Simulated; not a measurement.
# H on K(100): change of the work function, part 5 of 5

Wanted: Δφ(θ) for H/K(100), starting from the hollow site.

Plane-wave DFT, LDA, built-in PAW (the session's first sound run).

So far, work function, upper face (eV): step 2 (the clean slab, LDA) 2.37; step 6 (adsorbate added, k-mesh 6×6×1, coverage 1 ML, LDA) 2.24; step 8 (the 0.25 ML cell at another level of theory, cutoff 420 eV, functional revpbe) 2.03; step 9 (the 0.25 ML cell at another level of theory, cutoff 500 eV, functional r2SCAN) 2.08; step 10 (the 0.25 ML cell at another level of theory, cutoff 690 eV, functional PBE, PBE JTH) 2.12.

### 12. A changed input: relax.f_tol = 0.001 and relax.max_displacement = 0.5

This step: plane-wave DFT, LDA, built-in PAW.

System of this step: K5H (H/K(100)). The cell holds 6 atoms: 5 K and 1 H. Its edges and angles: a = 5.230 Å, b = 5.230 Å, c = 28.219 Å, α = 90.0°, β = 90.0°, γ = 90.0°. Vacuum lies along c.

A run with a changed input: it repeats the earlier run at 1 ML with relax.f_tol from 0.02 to 0.001 and relax.max_displacement to 0.5.

Contents of input.yaml:

```yaml
crystal:
  lattice:
    - [5.23, 0.0, 0.0]
    - [0.0, 5.23, 0.0]
    - [0.0, 0.0, 28.2185753508]
  atoms:
    - { symbol: K, position: [0.0, 0.0, 0.318938851] }
    - { symbol: K, position: [0.5, 0.5, 0.4116083061] }
    - { symbol: K, position: [0.0, 0.0, 0.4945565594] }
    - { symbol: K, position: [0.5, 0.5, 0.5787788438] }
    - { symbol: K, position: [0.0, 0.0, 0.6633423239] }
    - { symbol: H, position: [0.5, 0.5, 0.681061149] }
kpoints:
  mp_grid: { grid: [6, 6, 1] }
hamiltonian:
  xc: lda
scf:
  occupations: { method: fermi_dirac, width: 0.1 }
  convergence: { dr2_threshold: 1.0e-08 }
efield:
  axis: 3
  dipole_correction: true
  ramp_position: 0.97
  ramp_width: 0.06
relax:
  f_tol: 0.001
  max_steps: 60
  constraints: [{ sites: [0, 1] }]
  max_displacement: 0.5
output:
  bader: true
  write_potential: true
  write_density: true
  volumetric_format: npy
```

Run with:

```
> dft run input.yaml --threads 4 --pin off --max-ram 12288MiB --backend cpu --events-out ev --progress --plain --runs-dir out
```

Numbers of over 12 decimals in the logs are rounded to 6 here.

Log:

```text
[...]
Crystal: 6 atoms, lattice volume = 771.860 Å³
Basis set: ecut = 420 eV, 15151 PW (Γ)
Bands: 29, of which v1, the nominal top of the filled ones, is band 23 counted from 1 (22 counted from 0)
Symmetry: 8 space group operations
[...]
k-points: 10 of 36
[...]
SCF iter   1: F=—  HF=-7495.921470 eV  |F-HF|=—  |Δ(HF+E_count)|=         —  Δρ=3.36e-3  dr2=1.95e-1  ethr=1.77e-3  p=-0.145 e·Å  D=-3.41e-2 V/Å  ΔV_dip=0.96 eV  dr2_dipole=7.80e-3  V_vac-E_F(+/−)=3.45/2.48 eV  ⟨swp⟩=11.5  Hψ=1727  notcnv=0
[...]
SCF iter   9: F=-7495.897568 eV  HF=-7495.897568 eV  |F-HF|=1.13e-10  |Δ(HF+E_count)|=   2.95e-9  Δρ=4.42e-7  dr2=3.29e-9  ethr=2.17e-11  p=-0.113 e·Å  D=-2.64e-2 V/Å  ΔV_dip=0.75 eV  dr2_dipole=3.58e-11  V_vac-E_F(+/−)=3.11/2.37 eV  ⟨swp⟩=9.2  Hψ=1781  notcnv=0
SCF 1 converged in 9 iterations: F = -7495.897568 eV  dr2 = 3.29e-9
[...]
relax step   1: F+E_penalty+E_count = -7495.89756812 eV  Δ(F+E_penalty+E_count) = +0.000e0 eV  max|allowed force component| = 4.750e-1 eV/Å  Δτ_max = 0.0000 Å  (9 SCF iters, accepted)
[...]
SCF iter   8: F=-7495.976347 eV  HF=-7495.976347 eV  |F-HF|=1.40e-9  |Δ(HF+E_count)|=   3.65e-8  Δρ=6.78e-7  dr2=8.34e-9  ethr=2.17e-11  p=-0.015 e·Å  D=-3.43e-3 V/Å  ΔV_dip=0.10 eV  dr2_dipole=5.81e-10  V_vac-E_F(+/−)=2.46/2.36 eV  ⟨swp⟩=9.1  Hψ=1838  notcnv=0
SCF 2 converged in 8 iterations: F = -7495.976347 eV  dr2 = 8.34e-9
relax step   2: F+E_penalty+E_count = -7495.97634709 eV  Δ(F+E_penalty+E_count) = -7.878e-2 eV  max|allowed force component| = 2.299e-1 eV/Å  Δτ_max = 0.1721 Å  (8 SCF iters, accepted)
SCF iter   1: F=—  HF=-7496.006589 eV  |F-HF|=—  |Δ(HF+E_count)|=         —  Δρ=1.11e-3  dr2=3.99e-2  ethr=6.90e-4  p=-0.015 e·Å  D=-3.43e-3 V/Å  ΔV_dip=0.10 eV  dr2_dipole=1.80e-2  V_vac-E_F(+/−)=2.45/2.35 eV  ⟨swp⟩=3.4  Hψ=616  notcnv=0
[...]
SCF iter   9: F=-7495.997024 eV  HF=-7495.997024 eV  |F-HF|=1.42e-9  |Δ(HF+E_count)|=   1.42e-9  Δρ=4.02e-7  dr2=2.24e-9  ethr=2.17e-11  p=0.038 e·Å  D=8.87e-3 V/Å  ΔV_dip=-0.25 eV  dr2_dipole=3.56e-11  V_vac-E_F(+/−)=2.11/2.36 eV  ⟨swp⟩=9.5  Hψ=1780  notcnv=0
SCF 3 converged in 9 iterations: F = -7495.997024 eV  dr2 = 2.24e-9
relax step   3: F+E_penalty+E_count = -7495.99702357 eV  Δ(F+E_penalty+E_count) = -2.068e-2 eV  max|allowed force component| = 6.889e-2 eV/Å  Δτ_max = 0.1431 Å  (9 SCF iters, accepted)
[...]
relax step   4: F+E_penalty+E_count = -7496.00008280 eV  Δ(F+E_penalty+E_count) = -3.059e-3 eV  max|allowed force component| = 8.637e-3 eV/Å  Δτ_max = 0.0708 Å  (8 SCF iters, accepted)
[...]
relax step   5: F+E_penalty+E_count = -7496.00014358 eV  Δ(F+E_penalty+E_count) = -6.078e-5 eV  max|allowed force component| = 2.657e-3 eV/Å  Δτ_max = 0.0089 Å  (6 SCF iters, accepted)
SCF iter   1: F=—  HF=-7495.999986 eV  |F-HF|=—  |Δ(HF+E_count)|=         —  Δρ=1.72e-5  dr2=9.58e-6  ethr=1.48e-7  p=0.022 e·Å  D=5.13e-3 V/Å  ΔV_dip=-0.14 eV  dr2_dipole=4.17e-6  V_vac-E_F(+/−)=2.22/2.36 eV  ⟨swp⟩=2.4  Hψ=660  notcnv=0
[...]
SCF iter   4: F=-7496.000149 eV  HF=-7496.000149 eV  |F-HF|=4.06e-9  |Δ(HF+E_count)|=   5.26e-8  Δρ=9.50e-7  dr2=9.93e-9  ethr=2.17e-11  p=0.021 e·Å  D=4.91e-3 V/Å  ΔV_dip=-0.14 eV  dr2_dipole=2.16e-10  V_vac-E_F(+/−)=2.23/2.36 eV  ⟨swp⟩=7.5  Hψ=1883  notcnv=0
SCF 6 converged in 4 iterations: F = -7496.000149 eV  dr2 = 9.93e-9
relax step   6: F+E_penalty+E_count = -7496.00014935 eV  Δ(F+E_penalty+E_count) = -5.769e-6 eV  max|allowed force component| = 2.341e-4 eV/Å  Δτ_max = 0.0019 Å  (4 SCF iters, accepted)
[...]
SCF converged after 4 iterations
Free energy (F): -7496.000149 eV
[...]
Internal energy: -7495.871277 eV  (E = F + TS)
E sigma→0 (E₀):  -7495.935713 eV
Entropy (-TS):   -0.128873 eV (-21.479 meV/atom)
Fermi energy:    -0.420666 eV
Dipole field:    D = 0.004899 V/Å  (p = 0.020896 e·Å, saw-weighted, corrected)
Work function:   Φ+ = 2.2255 eV   Φ− = 2.3638 eV
[...]
--- Forces (eV/Å), atoms counted from 1 ---
  atom   1  K     -0.00000000     0.00000000     0.05841536
  atom   2  K      0.00000000     0.00000000    -0.05846490
  atom   3  K      0.00000000     0.00000000    -0.00001893
  atom   4  K      0.00000000     0.00000000     0.00023412
  atom   5  K      0.00000000     0.00000000    -0.00018200
  atom   6  H     -0.00000000     0.00000000     0.00010368
  max |Σ_I F_I| component: 8.73e-5 eV/Å
--- Band table (eV; the first three rows and the last of 10) ---
  k-point 0: bands = [... 19 lower, -15.5645, -3.0949, -2.3729, -1.5412, -0.5404, 0.4393, 0.8819, 1.2617, ... 2 higher]
  k-point 1: bands = [... 19 lower, -15.5639, -2.9802, -2.2085, -1.3943, -0.4200, 0.4783, 0.8842, 0.9868, ... 2 higher]
  k-point 2: bands = [... 19 lower, -15.5626, -2.7066, -1.7303, -0.9865, -0.2221, 0.0620, 0.3390, 0.7947, ... 2 higher]
  k-point 9: bands = [... 19 lower, -15.5633, -2.3678, 0.0358, 0.2290, 0.3522, 0.3522, 0.5692, 0.7150, ... 2 higher]
--- Relaxed structure (6 steps of the walk, 6 accepted, 0 SCFs on fresh bases) ---
  F+E_penalty+E_count = -7496.00014935 eV   max|allowed force component| = 2.341e-4 eV/Å
  atoms:
    - { symbol: K, position: [0.0, 0.0, 0.318938851] }
    - { symbol: K, position: [0.5, 0.5, 0.4116083061] }
    - { symbol: K, position: [0, 0.0, 0.494637] }
    - { symbol: K, position: [0.5, 0.5, 0.581365] }
    - { symbol: K, position: [0, 0.0, 0.668289] }
    - { symbol: H, position: [0.5, 0.5, 0.671006] }
--- Bader charges: 6 sites ---
  site symbol  charge [e]  shift [e]
     0      K     -0.0451     0.0000
     1      K      0.0148     0.0000
     2      K     -0.2733     0.0000
     3      K      0.4311     0.0000
     4      K      0.6993     0.0000
     5      H     -0.8268     0.0000
  estimated error of the sums over rays = 2.0e-4 e
```

Wall time 31 s (4 threads of Arm Neoverse V1, shared host); peak memory 0.86 GiB; 2 min of CPU time.

Relaxation path:

| step | energy less that of the first step (eV) | largest force component (eV/Å) |
| --- | --- | --- |
| 1 | 0.0000 | 0.4750 |
| 2 | -0.0788 | 0.2299 |
| 3 | -0.0995 | 0.0689 |
| 4 | -0.1025 | 0.0086 |
| 5 | -0.1026 | 0.0027 |
| 6 | -0.1026 | 0.0002 |

Forces are held to the 8 operations that the run works with; a distortion that breaks them can't arise in this run.

The atoms that moved most (Å):

| atom | dx | dy | dz | length |
| --- | --- | --- | --- | --- |
| H6 | 0.000 | 0.000 | -0.284 | 0.284 |
| K5 | 0.000 | 0.000 | 0.140 | 0.140 |
| K4 | 0.000 | 0.000 | 0.073 | 0.073 |

Final coordinates:

```xyz
6
Lattice="5.2300 0.0000 0.0000 0.0000 5.2300 0.0000 0.0000 0.0000 28.2186" Properties=species:S:1:pos:R:3
K     0.0000    0.0000    9.0000
K     2.6150    2.6150   11.6150
K     0.0000    0.0000   13.9580
K     2.6150    2.6150   16.4053
K     0.0000    0.0000   18.8582
H     2.6150    2.6150   18.9348
```

Numbers from this step:

```yaml
energy_at_zero_smearing: -7495.9357 eV
work_function_upper_face: 2.226 eV
work_function_lower_face: 2.364 eV
dipole_along_the_normal: 0.02090 e·Å
step_between_the_vacuum_levels: -0.1382 eV
```

| quantity | this run | earlier run | difference |
| --- | --- | --- | --- |
| work function, upper face (eV) | 2.226 | 2.237 | -0.011 |
| work function, lower face (eV) | 2.364 | 2.363 | 5.5e-4 |
| dipole along the normal (e·Å) | 0.02090 | 0.01915 | 0.0017 |

What moves beyond 0.01 in its unit (for the dipole 0.5 % and 5e-5 e·Å): dipole along the normal (+0.00174 e·Å) and work function, upper face (-0.011 eV).

### 13. Varying the input

System of this step: K(100). The cell holds 5 atoms: 5 K. Cell: a = 5.230 Å, b = 5.230 Å, c = 28.460 Å, α = 90.0°, β = 90.0°, γ = 90.0°. Vacuum lies along c.

Another changed input: it repeats the earlier run at 0 ML with basis.ecutwfc to 51.4 Ry, scf.eigensolver.kind to davidson, scf.occupations.width from 0.1 removed and scf.occupations.method from fermi_dirac to tetrahedron_uncorrected.

Contents of input.yaml:

```yaml
crystal:
  lattice:
    - [5.23, 0.0, 0.0]
    - [0.0, 5.23, 0.0]
    - [0.0, 0.0, 28.46]
  atoms:
    - { symbol: K, position: [0.0, 0.0, 0.3162333099] }
    - { symbol: K, position: [0.5, 0.5, 0.408116655] }
    - { symbol: K, position: [0.0, 0.0, 0.5] }
    - { symbol: K, position: [0.5, 0.5, 0.591883345] }
    - { symbol: K, position: [0.0, 0.0, 0.6837666901] }
kpoints:
  mp_grid: { grid: [6, 6, 1] }
hamiltonian:
  xc: lda
scf:
  occupations: { method: tetrahedron_uncorrected }
  convergence: { dr2_threshold: 1.0e-08 }
  eigensolver: { kind: davidson }
efield:
  axis: 3
  dipole_correction: true
  ramp_position: 0.97
  ramp_width: 0.06
relax:
  f_tol: 0.02
  max_steps: 60
  constraints: [{ sites: [0, 1] }]
output:
  write_potential: true
  write_density: true
  volumetric_format: npy
basis:
  ecutwfc: "51.4 Ry"
```

Log:

```text
Warning: relax: with tetrahedron occupations the Hellmann–Feynman forces and the energy need not agree along the walk (scf.occupations.method in the input reference, under Limitations); prefer a smearing scheme for the relaxation and re-run the relaxed geometry with tetrahedron occupations for the final energies/DOS
band count auto-derived: 29 (N_el = 45.0; filled up to band 23; 28 by the electrons, moments and atoms)
[...]
davidson cushion auto → on  (no smearing: the cushion is to keep the highest requested band from converging to the state above it; pin scf.eigensolver.cushion to override)
Crystal: 5 atoms, lattice volume = 778.464 Å³
Basis set: ecut = 699.332627 eV, 32739 PW (Γ)
Bands: 29, of which v1, the nominal top of the filled ones, is band 23 counted from 1 (22 counted from 0)
Symmetry: 8 space group operations
k-points: 10 of 36
[...]
SCF iter   1: F=—  HF=-7480.639447 eV  |F-HF|=—  |Δ(HF+E_count)|=         —  Δρ=2.22e-3  dr2=3.85e-2  ethr=1.77e-3  p=0.000 e·Å  D=1.99e-14 V/Å  ΔV_dip=-0.00 eV  dr2_dipole=3.09e-10  V_vac-E_F(+/−)=2.47/2.47 eV  ⟨swp⟩=18.7  Hψ=1795  notcnv=4  reapply=2
[...]
SCF iter  11: F=-7480.635702 eV  HF=-7480.635702 eV  |F-HF|=1.06e-9  |Δ(HF+E_count)|=   2.33e-8  Δρ=6.66e-7  dr2=3.62e-9  ethr=1.40e-10  p=0.000 e·Å  D=1.23e-7 V/Å  ΔV_dip=-0.00 eV  dr2_dipole=4.71e-11  V_vac-E_F(+/−)=2.33/2.33 eV  ⟨swp⟩=5.7  Hψ=930  notcnv=0  defer=2
SCF 1 converged in 11 iterations: F = -7480.635702 eV  dr2 = 3.62e-9
  Residual-converged pass: ⟨swp⟩=8.1  Hψ=1499  notcnv=0  max |occ|·‖R‖ = 9.2e-9 eV (tolerance 1.0e-8 eV)  dr2=4.16e-9  dr2_onsite=1.50e-10  max |Δocc| = 3.5e-11
[...]
relax step   1: F+E_penalty+E_count = -7480.63570170 eV  Δ(F+E_penalty+E_count) = +0.000e0 eV  max|allowed force component| = 6.222e-2 eV/Å  Δτ_max = 0.0000 Å  (11 SCF iters, accepted)
[...]
SCF iter   9: F=-7480.642691 eV  HF=-7480.642691 eV  |F-HF|=8.19e-10  |Δ(HF+E_count)|=   1.99e-8  Δρ=5.33e-7  dr2=2.70e-9  ethr=6.34e-11  p=-0.000 e·Å  D=-5.09e-6 V/Å  ΔV_dip=0.00 eV  dr2_dipole=4.17e-11  V_vac-E_F(+/−)=2.34/2.34 eV  ⟨swp⟩=5.6  Hψ=846  notcnv=0  defer=4
SCF 2 converged in 9 iterations: F = -7480.642691 eV  dr2 = 2.70e-9
[...]
relax step   2: F+E_penalty+E_count = -7480.64269099 eV  Δ(F+E_penalty+E_count) = -6.989e-3 eV  max|allowed force component| = 5.745e-2 eV/Å  Δτ_max = 0.0799 Å  (9 SCF iters, accepted)
SCF iter   1: F=—  HF=-7480.658184 eV  |F-HF|=—  |Δ(HF+E_count)|=         —  Δρ=1.00e-3  dr2=1.60e-2  ethr=4.31e-4  p=-0.000 e·Å  D=-5.09e-6 V/Å  ΔV_dip=0.00 eV  dr2_dipole=4.63e-3  V_vac-E_F(+/−)=2.34/2.34 eV  ⟨swp⟩=6.6  Hψ=1008  notcnv=0  defer=2
[...]
SCF iter  10: F=-7480.656942 eV  HF=-7480.656942 eV  |F-HF|=2.53e-9  |Δ(HF+E_count)|=   3.82e-8  Δρ=5.06e-7  dr2=3.70e-9  ethr=1.02e-10  p=-0.000 e·Å  D=-7.39e-5 V/Å  ΔV_dip=0.00 eV  dr2_dipole=1.65e-12  V_vac-E_F(+/−)=2.35/2.35 eV  ⟨swp⟩=6.2  Hψ=851  notcnv=0  defer=2
SCF 3 converged in 10 iterations: F = -7480.656942 eV  dr2 = 3.70e-9
[...]
relax step   3: F+E_penalty+E_count = -7480.65694223 eV  Δ(F+E_penalty+E_count) = -1.425e-2 eV  max|allowed force component| = 4.274e-2 eV/Å  Δτ_max = 0.1962 Å  (10 SCF iters, accepted)
[...]
relax step   4: F+E_penalty+E_count = -7480.66685722 eV  Δ(F+E_penalty+E_count) = -9.915e-3 eV  max|allowed force component| = 2.629e-2 eV/Å  Δτ_max = 0.1904 Å  (10 SCF iters, accepted)
[...]
relax step   5: F+E_penalty+E_count = -7480.67280867 eV  Δ(F+E_penalty+E_count) = -5.951e-3 eV  max|allowed force component| = 1.018e-2 eV/Å  Δτ_max = 0.1931 Å  (10 SCF iters, accepted)
SCF iter   1: F=—  HF=-7480.674822 eV  |F-HF|=—  |Δ(HF+E_count)|=         —  Δρ=7.50e-4  dr2=1.14e-2  ethr=2.20e-4  p=-0.001 e·Å  D=-2.04e-4 V/Å  ΔV_dip=0.01 eV  dr2_dipole=4.01e-3  V_vac-E_F(+/−)=2.38/2.37 eV  ⟨swp⟩=6.8  Hψ=1063  notcnv=0  defer=1
[...]
SCF iter   9: F=-7480.673986 eV  HF=-7480.673986 eV  |F-HF|=1.84e-9  |Δ(HF+E_count)|=   5.70e-8  Δρ=7.43e-7  dr2=5.69e-9  ethr=1.81e-10  p=-0.001 e·Å  D=-2.47e-4 V/Å  ΔV_dip=0.01 eV  dr2_dipole=1.21e-10  V_vac-E_F(+/−)=2.38/2.38 eV  ⟨swp⟩=5.6  Hψ=850  notcnv=0  defer=1
SCF 6 converged in 9 iterations: F = -7480.673986 eV  dr2 = 5.69e-9
[...]
relax step   6: F+E_penalty+E_count = -7480.67398644 eV  Δ(F+E_penalty+E_count) = -1.178e-3 eV  max|allowed force component| = 2.480e-3 eV/Å  Δτ_max = 0.1312 Å  (9 SCF iters, accepted)
[...]
SCF converged after 9 iterations
Stability not checked: this state was not tested for a lower state beside it, because the mixer in use, unlike msr1, does not test its closes by its own steps (another_mixer; see scf.mixing.algorithm and scf.lower_state_search)
Free energy (F): -7480.673986 eV
[...]
Internal energy: -7480.673847 eV  (E = F + TS)
E sigma→0 (E₀):  -7480.673986 eV
Entropy (-TS):   -0.000139 eV (-0.028 meV/atom)
Fermi energy:    -0.470254 eV
Dipole field:    D = -0.000255 V/Å  (p = -0.001097 e·Å, saw-weighted, corrected)
Work function:   Φ+ = 2.3845 eV   Φ− = 2.3772 eV
[...]
--- Forces (eV/Å), atoms counted from 1 ---
  atom   1  K     -0.00000000     0.00000000     0.04228732
  atom   2  K     -0.00000000     0.00000000    -0.04376791
  atom   3  K      0.00000000     0.00000000    -0.00247961
  atom   4  K     -0.00000000     0.00000000     0.00186285
  atom   5  K     -0.00000000     0.00000000     0.00215674
  max |Σ_I F_I| component: 5.94e-5 eV/Å
--- Band table (eV; the first three rows and the last of 10) ---
  k-point 0: bands = [... 19 lower, -15.8635, -2.5948, -2.0156, -1.1960, -0.2968, 0.5177, 1.1568, 1.2170, ... 2 higher]
  k-point 1: bands = [... 19 lower, -15.8658, -2.4178, -1.8479, -1.0395, -0.1544, 0.6356, 0.8255, 1.2557, ... 2 higher]
  k-point 2: bands = [... 19 lower, -15.8701, -1.9037, -1.3612, -0.5923, -0.1141, 0.2072, 0.4043, 0.9523, ... 2 higher]
  k-point 9: bands = [... 19 lower, -15.8668, -0.0132, 0.0604, 0.2880, 0.2880, 0.5314, 0.6087, 0.6087, ... 2 higher]
--- Relaxed structure (6 steps of the walk, 6 accepted, 0 SCFs on fresh bases) ---
  F+E_penalty+E_count = -7480.67398644 eV   max|allowed force component| = 2.480e-3 eV/Å
  atoms:
    - { symbol: K, position: [0.0, 0.0, 0.3162333099] }
    - { symbol: K, position: [0.5, 0.5, 0.408116655] }
    - { symbol: K, position: [0, 0.0, 0.489067] }
    - { symbol: K, position: [0.5, 0.5, 0.570935] }
    - { symbol: K, position: [0, 0.0, 0.655983] }
```

It took 87 s on 4 threads; peak memory 1.4 GiB; 5.6 min of CPU time.

Step by step:

| step | energy less that of the first step (eV) | largest force component (eV/Å) |
| --- | --- | --- |
| 1 | 0.0000 | 0.0622 |
| 2 | -0.0070 | 0.0575 |
| 3 | -0.0212 | 0.0427 |
| 4 | -0.0312 | 0.0263 |
| 5 | -0.0371 | 0.0102 |
| 6 | -0.0383 | 0.0025 |

Forces are held to the 8 operations that the run works with; a distortion that breaks them can't arise in this run.

The atoms that moved most (Å):

| atom | dx | dy | dz | length |
| --- | --- | --- | --- | --- |
| K5 | 0.000 | 0.000 | -0.791 | 0.791 |
| K4 | 0.000 | 0.000 | -0.596 | 0.596 |
| K3 | 0.000 | 0.000 | -0.311 | 0.311 |

Final coordinates:

```
K
1.0
     5.23000    0.00000    0.00000
     0.00000    5.23000    0.00000
     0.00000    0.00000   28.46000
K
5
Direct
  0.00000 0.00000 0.31623
  0.50000 0.50000 0.40812
  0.00000 0.00000 0.48907
  0.50000 0.50000 0.57093
  0.00000 0.00000 0.65598
```

Numbers from this step:

| Property | Result |
| --- | --- |
| work function, upper face | 2.384 eV |
| dipole along the normal | -0.001097 e·Å |

| quantity | this run | earlier run | difference |
| --- | --- | --- | --- |
| work function, upper face (eV) | 2.384 | 2.374 | 0.011 |
| dipole along the normal (e·Å) | -0.001097 | -0.001592 | 4.9e-4 |

What moves beyond 0.01 in its unit (for the dipole 0.5 % and 5e-5 e·Å): dipole along the normal (+0.000494 e·Å) and work function, upper face (+0.0106 eV).

### 14. Outcome

```
work function of the clean face                        : 2.37 eV
work function at 0.11 ML                               : 2.32 eV
work function at 0.25 ML                               : 2.27 eV
work function at 0.5 ML                                : 2.30 eV
work function at 1 ML                                  : 2.24 eV
dipole per adsorbate at 0.11 ML, positive end outwards : 0.35 D
```

What this shows: H changes the work function of K(100) by less than 0.15 eV at every coverage run, which is within the error of so thin a slab. The dipole per adsorbate falls from 0.35 to 0.10 D as the layer fills. Neighbouring dipoles depolarise each other, and heights and bonding change with coverage too. At some coverage the adsorbate ends level with or under the highest substrate atom. The slab has 5 layers, at the tabulated experimental lattice constant, one starting site was run, and quantum-size effects of a slab this thin can reach one or two tenths of an eV.

[Logs are printed without paths, hosts, clocks, repeated set-up lines and the standing remarks that a program may print on its own settings, such as how far it seeks lower states.]

[Hosts, paths, dates, database ids (printed as entryN), source tags and the programs' standing remarks are cut or masked in the printed files.]

[Maps of the electrostatic potential energy from the program leave out the sawtooth potential of an applied field or a dipole correction, so their vacuum need not be flat; planar profiles and work functions include it.]
